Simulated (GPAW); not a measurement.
**MoSeS (2H monolayer (Janus)): G0W0 on several meshes in GPAW**

How does the mesh move the gap of MoSeS (2H monolayer (Janus))?

Calculated with GPAW 26.7.0; PBE and many-body steps on it, plane waves.

## Step 1: Set-up

The cell holds 3 atoms: 1 Mo, 1 S and 1 Se. Cell: a = 3.249 Å, b = 3.249 Å, c = 14.500 Å, α = 90.0°, β = 90.0°, γ = 120.0°. Vacuum lies along c.

As a file:

```xyz
3
Lattice="3.2493 0.0000 0.0000 -1.6246 2.8140 0.0000 0.0000 0.0000 14.5000" Properties=species:S:1:pos:R:3
Mo    0.0000    1.8760    7.3082
S     1.6246    0.9380    8.8376
Se    1.6246    0.9380    5.6042
```

The structure was relaxed with PBE. The runs that relaxed it are not among those shown.

## Step 2: Empty states on the mesh, 9×9×1 mesh, 225 bands

This step: GPAW 26.7.0; DFT, PBE, plane waves, PAW.

The sums over transitions need many empty states on a uniform mesh; this step solves for them.

File run.py:

```python
import json
import numpy as np
from gpaw.mpi import world
from gpaw import GPAW

calc = GPAW('gs.gpw').fixed_density(kpts={'size': (9, 9, 1), 'gamma': True},
    parallel={'domain': 1, 'band': 1},
    txt='nscf.txt')
calc.diagonalize_full_hamiltonian(nbands=225)
calc.write('full.gpw', mode='all')
res = {}
kpts = calc.get_ibz_k_points()
res['kpts'] = kpts
res['eigenvalues'] = [calc.get_eigenvalues(kpt=k) for k in range(len(kpts))]
res['n_electrons'] = calc.get_number_of_electrons()

if world.rank == 0:
    with open('result.json', 'w') as f:
        json.dump(res, f, default=lambda x: x.tolist())
```

The run is started by

```console
mpirun -n 8 gpaw python run.py
```

Numbers of over 12 decimals in the logs are rounded to 6 here.

What it wrote:

```text
Diagonalizing LCAO Hamiltonian
Converting LCAO to pw mode
convergence criteria:
- Maximum integral of absolute [eigenst]ate change: 4e-08 eV^2 / valence electron
maximum number of iterations: 100

SCF iterations
|iter     |     time |      energy | eigst |  dens |
|iter:   1|  |             | +0.50 |       |
|iter:   2|  |             | -0.96 |       |
|iter:   3|  |             | -2.03 |       |
[...]
|iter:   8|  |             | -6.50 |       |
|iter:   9|  |             | -7.27 |       |
|iter:  10|  |             | -7.77c|       |
SCF steps: 10
  __  _  _
 | _ |_)|_||  |
 |__||  | ||/\| - 26.7.0

Input parameters:
  mode=PW(ecut=450.000000),
  convergence={'density': 1e-06, 'bands': -3},
  gpts=array([16, 16, 72]),
  kpts=MonkhorstPack(size=(9, 9, 1), gamma=True),
  maxiter=100,
  nbands=20,
  occupations=Occupations(name='fermi-dirac', width=0.001, fixmagmom=False),
  parallel={'domain': 1, 'band': 1},
  xc=XC(name='PBE')
Matrix size: 2907x2907
# Writing to full.gpw (mode='all')
  [... matrices ...]

timing:  # [seconds]
  Total: 45.986  # ━━━━━━━━━━━━━━━━━━━━━━━━━━━━━━━━━━━━━━━━━━━━━━━━━━━━━━━━━━
```

Wall time 53 s (8 MPI ranks of Intel Xeon Platinum 8375C at 2.90GHz (Ice Lake), shared host); peak memory 5.5 GiB.

This step gave:

- gap: 1.556 eV
- k of the valence top: 0.3333, 0.3333, 0
- k of the conduction bottom: 0.3333, 0.3333, 0
- least direct gap: 1.556 eV
- k points computed: 12
- lowest point of the top converged band, above the valence top: 76.1701 eV

On this mesh the gap is 1.556 eV.

## Step 3: 9×9×1

Now the one-shot GW correction: screening in the RPA, then the self-energy of the levels asked for.

This step: G0W0 on PBE, plane waves, PAW.

File run.py:

```python
import json
import numpy as np
from gpaw.mpi import world
from gpaw.response.g0w0 import G0W0

gw = G0W0('full.gpw',
    filename='gw',
    kpts=[0, 6],
    bands=(11, 15),
    ecut=48,
    nbands=100,
    truncation='2D',
    integrate_gamma='sphere',
    q0_correction=True,
    frequencies={'type': 'nonlinear', 'domega0': 0.15, 'omega2': 15.0},
    eta=0.1,
    nblocksmax=True)
gw.calculate()
res = {mode: {k: v for k, v in r.items() if k != 'sigma_eskwn'}
       for mode, r in gw.all_results.items()}

if world.rank == 0:
    with open('result.json', 'w') as f:
        json.dump(res, f, default=lambda x: x.tolist())
```

The run is started by

```console
mpirun -n 8 gpaw python run.py
```

What it wrote:

```text
Using integrator: PointIntegrator
NonLinearFrequencyDescriptor(from 0.000 to 103.845 eV, 180 points)
Nonperiodic BCs:  [False False  True]
Using integrator: PointIntegrator
NonLinearFrequencyDescriptor(from 0.000 to 103.845 eV, 180 points)
Nonperiodic BCs:  [False False  True]
Applying analytical 2D correction to W:
    Evaluating Gamma point contribution to W on a 19x19x1 grid
  ___  _ _ _
 |   || | | |
 | | || | | |
 |__ ||_____|
 |___|

BZ k-points: Symmetries present (total): 6

  [... matrices ...]
81 k-points: 9 x 9 x 1 Monkhorst-Pack grid
12 k-points in the irreducible part of the Brillouin zone
       k-points in crystal coordinates                weights
   0:     0.00000000    0.00000000    0.00000000          1/81
   1:     0.11111111    0.00000000    0.00000000          6/81
   2:     0.22222222   -0.11111111    0.00000000          6/81
   3:     0.22222222    0.00000000    0.00000000          6/81
   4:     0.33333333   -0.11111111    0.00000000         12/81
   5:     0.33333333    0.00000000    0.00000000          6/81
   6:     0.33333333    0.33333333    0.00000000          2/81
   7:     0.44444444   -0.22222222    0.00000000          6/81
   8:     0.44444444   -0.11111111    0.00000000         12/81
   9:     0.44444444    0.00000000    0.00000000          6/81
          ...
  11:     0.44444444    0.44444444    0.00000000          6/81

Distributing spins, k-points and bands (1 x 2 x 4) over 1 process
Number of blocks: 8

Quasi particle states:
k-points (IBZ indices): [0, 6]
Band range: (11, 15)
  [... matrices ...]
Computational parameters:
Plane wave cut-off: 48 eV
Number of bands: 100
Coulomb cutoff: 2D
Broadening: 0.1 eV

fxc modes: GW
Kernel: RPA
Using full-frequency real axis integration
Summing all q:

Calculating screened Coulomb potential
2D Coulomb truncation
NonLinearFrequencyDescriptor(from 0.000 to 103.845 eV, 180 points)
Removing empty qpoint cache files...

Calculating chi0 body with:
    Ground state adapter containing:
    Number of spins: 1
    Number of kpoints: 81
    Number of irreducible kpoints: 12
    Number of completely occupied states: 13
    Number of partially occupied states: 13
    Occupied states memory: 3.65625 M / cpu

    Linear response parametrization:
    q_c: [0.0, 0.0, 0.0]
    Number of frequency points: 180
    Planewave cutoff: 48.0
    Number of bands: 100
    Number of planewaves: 95
    Broadening (eta): 0.1
    comm.size: 8
    kncomm.size: 1
    blockcomm.size: 8

    Memory estimate of potentially large arrays:
        chi0_wGG: 3.098488 M / cpu
Integrating chi0 body.

Symmetries of q_c:
    Direct symmetries (Uq -> q): 6
    Indirect symmetries (TUq -> q): 6
In total 12 allowed symmetries.

  [... matrices ...]
12 groups of equivalent kpoints. 85.185185% reduction.

Integral kind: spectral function
Integrating chi0 head and wings.

Symmetries of q_c:
    Direct symmetries (Uq -> q): 6
    Indirect symmetries (TUq -> q): 6
In total 12 allowed symmetries.

  [... matrices ...]
12 groups of equivalent kpoints. 85.185185% reduction.

Integral kind: spectral function wings

Calculating chi0 body with:
    Ground state adapter containing:
    Number of spins: 1
    Number of kpoints: 81
    Number of irreducible kpoints: 12
    Number of completely occupied states: 13
    Number of partially occupied states: 13
    Occupied states memory: 3.65625 M / cpu

[... the further q-points ...]

Results:
f:      Occupation numbers
eps:     KS-eigenvalues [eV]
vxc:     KS vxc [eV]
exx:     Exact exchange [eV]
sigma:   Self-energies [eV]
dsigma:  Self-energy derivatives
Z:       Renormalization factors
qp:      QP-energies [eV]

k-point 0 (0): (0.000, 0.000, 0.000)                GW
band       f     eps     vxc     exx   sigma  dsigma       Z      qp
                                                                   GW
  11   1.000  -1.078 -18.738 -20.037   1.758  -0.376   0.727  -0.744
  12   1.000   0.087 -17.568 -18.502   1.310  -0.380   0.725   0.359
  13   0.000   2.894 -18.496 -13.828  -2.973  -0.383   0.723   4.120
  14   0.000   2.894 -18.496 -13.828  -2.973  -0.383   0.723   4.120

k-point 1 (6): (0.333, 0.333, 0.000)                GW
band       f     eps     vxc     exx   sigma  dsigma       Z      qp
                                                                   GW
  11   1.000  -1.975 -16.807 -19.620   2.800  -0.441   0.694  -1.985
  12   1.000   0.091 -18.744 -19.014   0.898  -0.376   0.727   0.547
  13   0.000   1.646 -20.466 -16.164  -2.411  -0.374   0.728   3.023
  14   0.000   2.924 -18.027 -13.037  -3.260  -0.371   0.729   4.186
```

Elapsed: 2.2 min, on 8 MPI ranks; peak memory 3.2 GiB; 17 min of CPU time.

Numbers from this step:

```
G0W0 gap on the points computed              : 2.476 eV
least direct G0W0 gap on the computed points : 2.476 eV
Z at the valence top                         : 0.7268
Z at the conduction bottom                   : 0.7280
starting gap on the mesh                     : 1.556 eV
k of the valence top                         : 0.3333, 0.3333, 0
k of the conduction bottom                   : 0.3333, 0.3333, 0
```

The gap on the mesh goes from 1.56 eV to 2.48 eV, a correction of +0.92 eV.

## Step 4: Empty states on the mesh, 6×6×1 mesh, 110 bands

This step: DFT, PBE, plane waves, PAW.

File run.py:

```python
import json
import numpy as np
from gpaw.mpi import world
from gpaw import GPAW

calc = GPAW('gs.gpw').fixed_density(kpts={'size': (6, 6, 1), 'gamma': True},
    nbands=128,
    convergence={'bands': 110},
    txt='nscf.txt')
calc.write('full.gpw', mode='all')
res = {}
kpts = calc.get_ibz_k_points()
res['kpts'] = kpts
res['eigenvalues'] = [calc.get_eigenvalues(kpt=k) for k in range(len(kpts))]
res['n_electrons'] = calc.get_number_of_electrons()

if world.rank == 0:
    with open('result.json', 'w') as f:
        json.dump(res, f, default=lambda x: x.tolist())
```

The run is started by

```console
mpirun -n 8 gpaw python run.py
```

What it wrote:

```text
Diagonalizing LCAO Hamiltonian
Converting LCAO to pw mode
convergence criteria:
- Maximum integral of absolute [eigenst]ate change: 4e-08 eV^2 / valence electron
maximum number of iterations: 100

SCF iterations
|iter     |     time |      energy | eigst |  dens |
|iter:   1|  |             | +4.00 |       |
|iter:   2|  |             | +2.79 |       |
|iter:   3|  |             | +1.64 |       |
[...]
|iter:  12|  |             | -6.23 |       |
|iter:  13|  |             | -6.95 |       |
|iter:  14|  |             | -7.52c|       |
SCF steps: 14
  __  _  _
 | _ |_)|_||  |
 |__||  | ||/\| - 26.7.0

Input parameters:
  mode=PW(ecut=450.000000),
  convergence={'bands': 110},
  gpts=array([16, 16, 72]),
  kpts=MonkhorstPack(size=(6, 6, 1), gamma=True),
  maxiter=100,
  nbands=128,
  occupations=Occupations(name='fermi-dirac', width=0.001, fixmagmom=False),
  parallel={},
  xc=XC(name='PBE')
# Writing to full.gpw (mode='all')
  [... matrices ...]

timing:  # [seconds]
  Total: 0.210  # ━━━━━━━━━━━━━━━━━━━━━━━━━━━━━━━━━━━━━━━━━━━━━━━━━━━━━━━━━━━
```

Run time: 22 s. Hardware: 8 MPI ranks; peak memory 1.4 GiB.

Numbers from this step:

```yaml
gap: 1.556 eV
k_of_the_valence_top: 0.3333, 0.3333, 0
k_of_the_conduction_bottom: 0.3333, 0.3333, 0
least_direct_gap: 1.556 eV
k_points_computed: 7
lowest_point_of_the_top_converged_band_above_the_valence_top: 45.14 eV
```

On this mesh the gap is 1.556 eV.

## Step 5: 6×6×1

This step: G0W0 on PBE, plane waves, PAW.

File run.py:

```python
import json
import numpy as np
from gpaw.mpi import world
from gpaw.response.g0w0 import G0W0

gw = G0W0('full.gpw',
    filename='gw',
    kpts=[0, 4],
    bands=(11, 15),
    ecut=48,
    nbands=100,
    truncation='2D',
    integrate_gamma='sphere',
    q0_correction=True,
    frequencies={'type': 'nonlinear', 'domega0': 0.15, 'omega2': 15.0},
    eta=0.1,
    nblocksmax=True)
gw.calculate()
res = {mode: {k: v for k, v in r.items() if k != 'sigma_eskwn'}
       for mode, r in gw.all_results.items()}

if world.rank == 0:
    with open('result.json', 'w') as f:
        json.dump(res, f, default=lambda x: x.tolist())
```

The run is started by

```console
mpirun -n 8 gpaw python run.py
```

What it wrote:

```text
Using integrator: PointIntegrator
NonLinearFrequencyDescriptor(from 0.000 to 103.845 eV, 180 points)
Nonperiodic BCs:  [False False  True]
Using integrator: PointIntegrator
NonLinearFrequencyDescriptor(from 0.000 to 103.845 eV, 180 points)
Nonperiodic BCs:  [False False  True]
Applying analytical 2D correction to W:
    Evaluating Gamma point contribution to W on a 27x27x1 grid
  ___  _ _ _
 |   || | | |
 | | || | | |
 |__ ||_____|
 |___|

BZ k-points: Symmetries present (total): 6

  [... matrices ...]
36 k-points: 6 x 6 x 1 Monkhorst-Pack grid + [1/12,1/12,0.000000]
7 k-points in the irreducible part of the Brillouin zone
       k-points in crystal coordinates                weights
   0:     0.00000000    0.00000000    0.00000000          1/36
   1:     0.16666667    0.00000000    0.00000000          6/36
   2:     0.33333333   -0.16666667    0.00000000          6/36
   3:     0.33333333    0.00000000    0.00000000          6/36
   4:     0.33333333    0.33333333    0.00000000          2/36
   5:     0.50000000    0.33333333    0.00000000         12/36
   6:     0.50000000    0.50000000    0.00000000          3/36

Distributing spins, k-points and bands (1 x 2 x 4) over 1 process
Number of blocks: 8

Quasi particle states:
k-points (IBZ indices): [0, 4]
Band range: (11, 15)
  [... matrices ...]
Computational parameters:
Plane wave cut-off: 48 eV
Number of bands: 100
Coulomb cutoff: 2D
Broadening: 0.1 eV

fxc modes: GW
Kernel: RPA
Using full-frequency real axis integration
Summing all q:

Calculating screened Coulomb potential
2D Coulomb truncation
NonLinearFrequencyDescriptor(from 0.000 to 103.845 eV, 180 points)
Removing empty qpoint cache files...

Calculating chi0 body with:
    Ground state adapter containing:
    Number of spins: 1
    Number of kpoints: 36
[...]
q_c: [1.3877787807814457e-17, 1.3877787807814457e-17, 0.0]
    Number of frequency points: 180
    Planewave cutoff: 48.0
    Number of bands: 100
    Number of planewaves: 95
    Broadening (eta): 0.1
    comm.size: 8
    kncomm.size: 1
    blockcomm.size: 8

    Memory estimate of potentially large arrays:
        chi0_wGG: 3.098488 M / cpu
Integrating chi0 body.

Symmetries of q_c:
    Direct symmetries (Uq -> q): 6
    Indirect symmetries (TUq -> q): 6
In total 12 allowed symmetries.

  [... matrices ...]
7 groups of equivalent kpoints. 80.555556% reduction.

Integral kind: spectral function
Integrating chi0 head and wings.

Symmetries of q_c:
    Direct symmetries (Uq -> q): 6
    Indirect symmetries (TUq -> q): 6
In total 12 allowed symmetries.

  [... matrices ...]
7 groups of equivalent kpoints. 80.555556% reduction.

Integral kind: spectral function wings

Calculating chi0 body with:
    Ground state adapter containing:
    Number of spins: 1
    Number of kpoints: 36
    Number of irreducible kpoints: 7
    Number of completely occupied states: 13
    Number of partially occupied states: 13
[... the further q-points ...]

Results:
f:      Occupation numbers
eps:     KS-eigenvalues [eV]
vxc:     KS vxc [eV]
exx:     Exact exchange [eV]
sigma:   Self-energies [eV]
dsigma:  Self-energy derivatives
Z:       Renormalization factors
qp:      QP-energies [eV]

k-point 0 (0): (0.000, 0.000, 0.000)                GW
band       f     eps     vxc     exx   sigma  dsigma       Z      qp
                                                                   GW
  11   1.000  -1.078 -18.738 -20.025   1.719  -0.372   0.729  -0.763
  12   1.000   0.087 -17.568 -18.486   1.273  -0.378   0.726   0.344
  13   0.000   2.894 -18.496 -13.840  -2.939  -0.383   0.723   4.135
[...]
k-point 1 (4): (0.333, 0.333, 0.000)                GW
band       f     eps     vxc     exx   sigma  dsigma       Z      qp
                                                                   GW
[...]
13   0.000   1.646 -20.466 -16.117  -2.441  -0.375   0.727   3.034
  14   0.000   2.924 -18.027 -13.039  -3.225  -0.375   0.727   4.206
```

The job ended after 44 s (8 MPI ranks; peak memory 2.6 GiB).

Numbers from this step:

| Property | Result |
| --- | --- |
| G0W0 gap on the points computed | 2.509 eV |
| least direct G0W0 gap on the computed points | 2.509 eV |
| Z at the valence top | 0.7264 |
| Z at the conduction bottom | 0.7271 |
| starting gap on the mesh | 1.556 eV |
| k of the valence top | 0.3333, 0.3333, 0 |
| k of the conduction bottom | 0.3333, 0.3333, 0 |

Against G0W0 in GPAW (9×9×1 mesh, 100 bands, screening to 48 eV, full frequency, Hilbert transform), the gap moves by +0.033 eV.

## Step 6: Side by side

Times are wall times on 8 MPI ranks of Intel Xeon Platinum 8375C at 2.90GHz (Ice Lake), shared host, good to a factor of about two.

| run | mesh | bands | screening cutoff (eV) | DFT gap (eV) | gap on the mesh (eV) | direct (eV) | time |
| --- | --- | --- | --- | --- | --- | --- | --- |
| 9×9×1 | 9×9×1 | 100 | 48 | 1.556 | 2.476 | 2.476 | 2.2 min |
| 6×6×1 | 6×6×1 | 100 | 48 | 1.556 | 2.509 | 2.509 | 44 s |

## Step 7: Results

```yaml
9x9x1: 2.476 eV
6x6x1: 2.509 eV
known_limits: not at the basis limit; no spin-orbit coupling
```

6×6×1: +0.033 eV against 9×9×1. Bands and cutoff are finite, so the gap is not at the basis limit. The miss can reach some tenths of an eV and take either sign; the mesh is an error of its own. These stock PAW sets were not made for GW; the filled d or f shell of Se lies in the frozen core, which bears on start and correction. In the G0W0 runs levels were corrected at 2 k points alone, so a gap called «on the mesh» is the least over those, and an edge elsewhere would be missed. The many-body steps are scalar-relativistic: spin-orbit coupling is not in them.

[Paths, hosts, dates, memory and timing lines, banners, echoed tables and standing remarks are left out of the program output.]

[Logs are printed without paths, hosts, clocks, repeated set-up lines and the standing remarks that a program may print on its own settings, such as how far it seeks lower states.]

[Runs of the session that timed out or met a known fault of the program may be left out.]

[Hosts, paths, dates, database ids (printed as entryN), source tags and the programs' standing remarks are cut or masked in the printed files.]
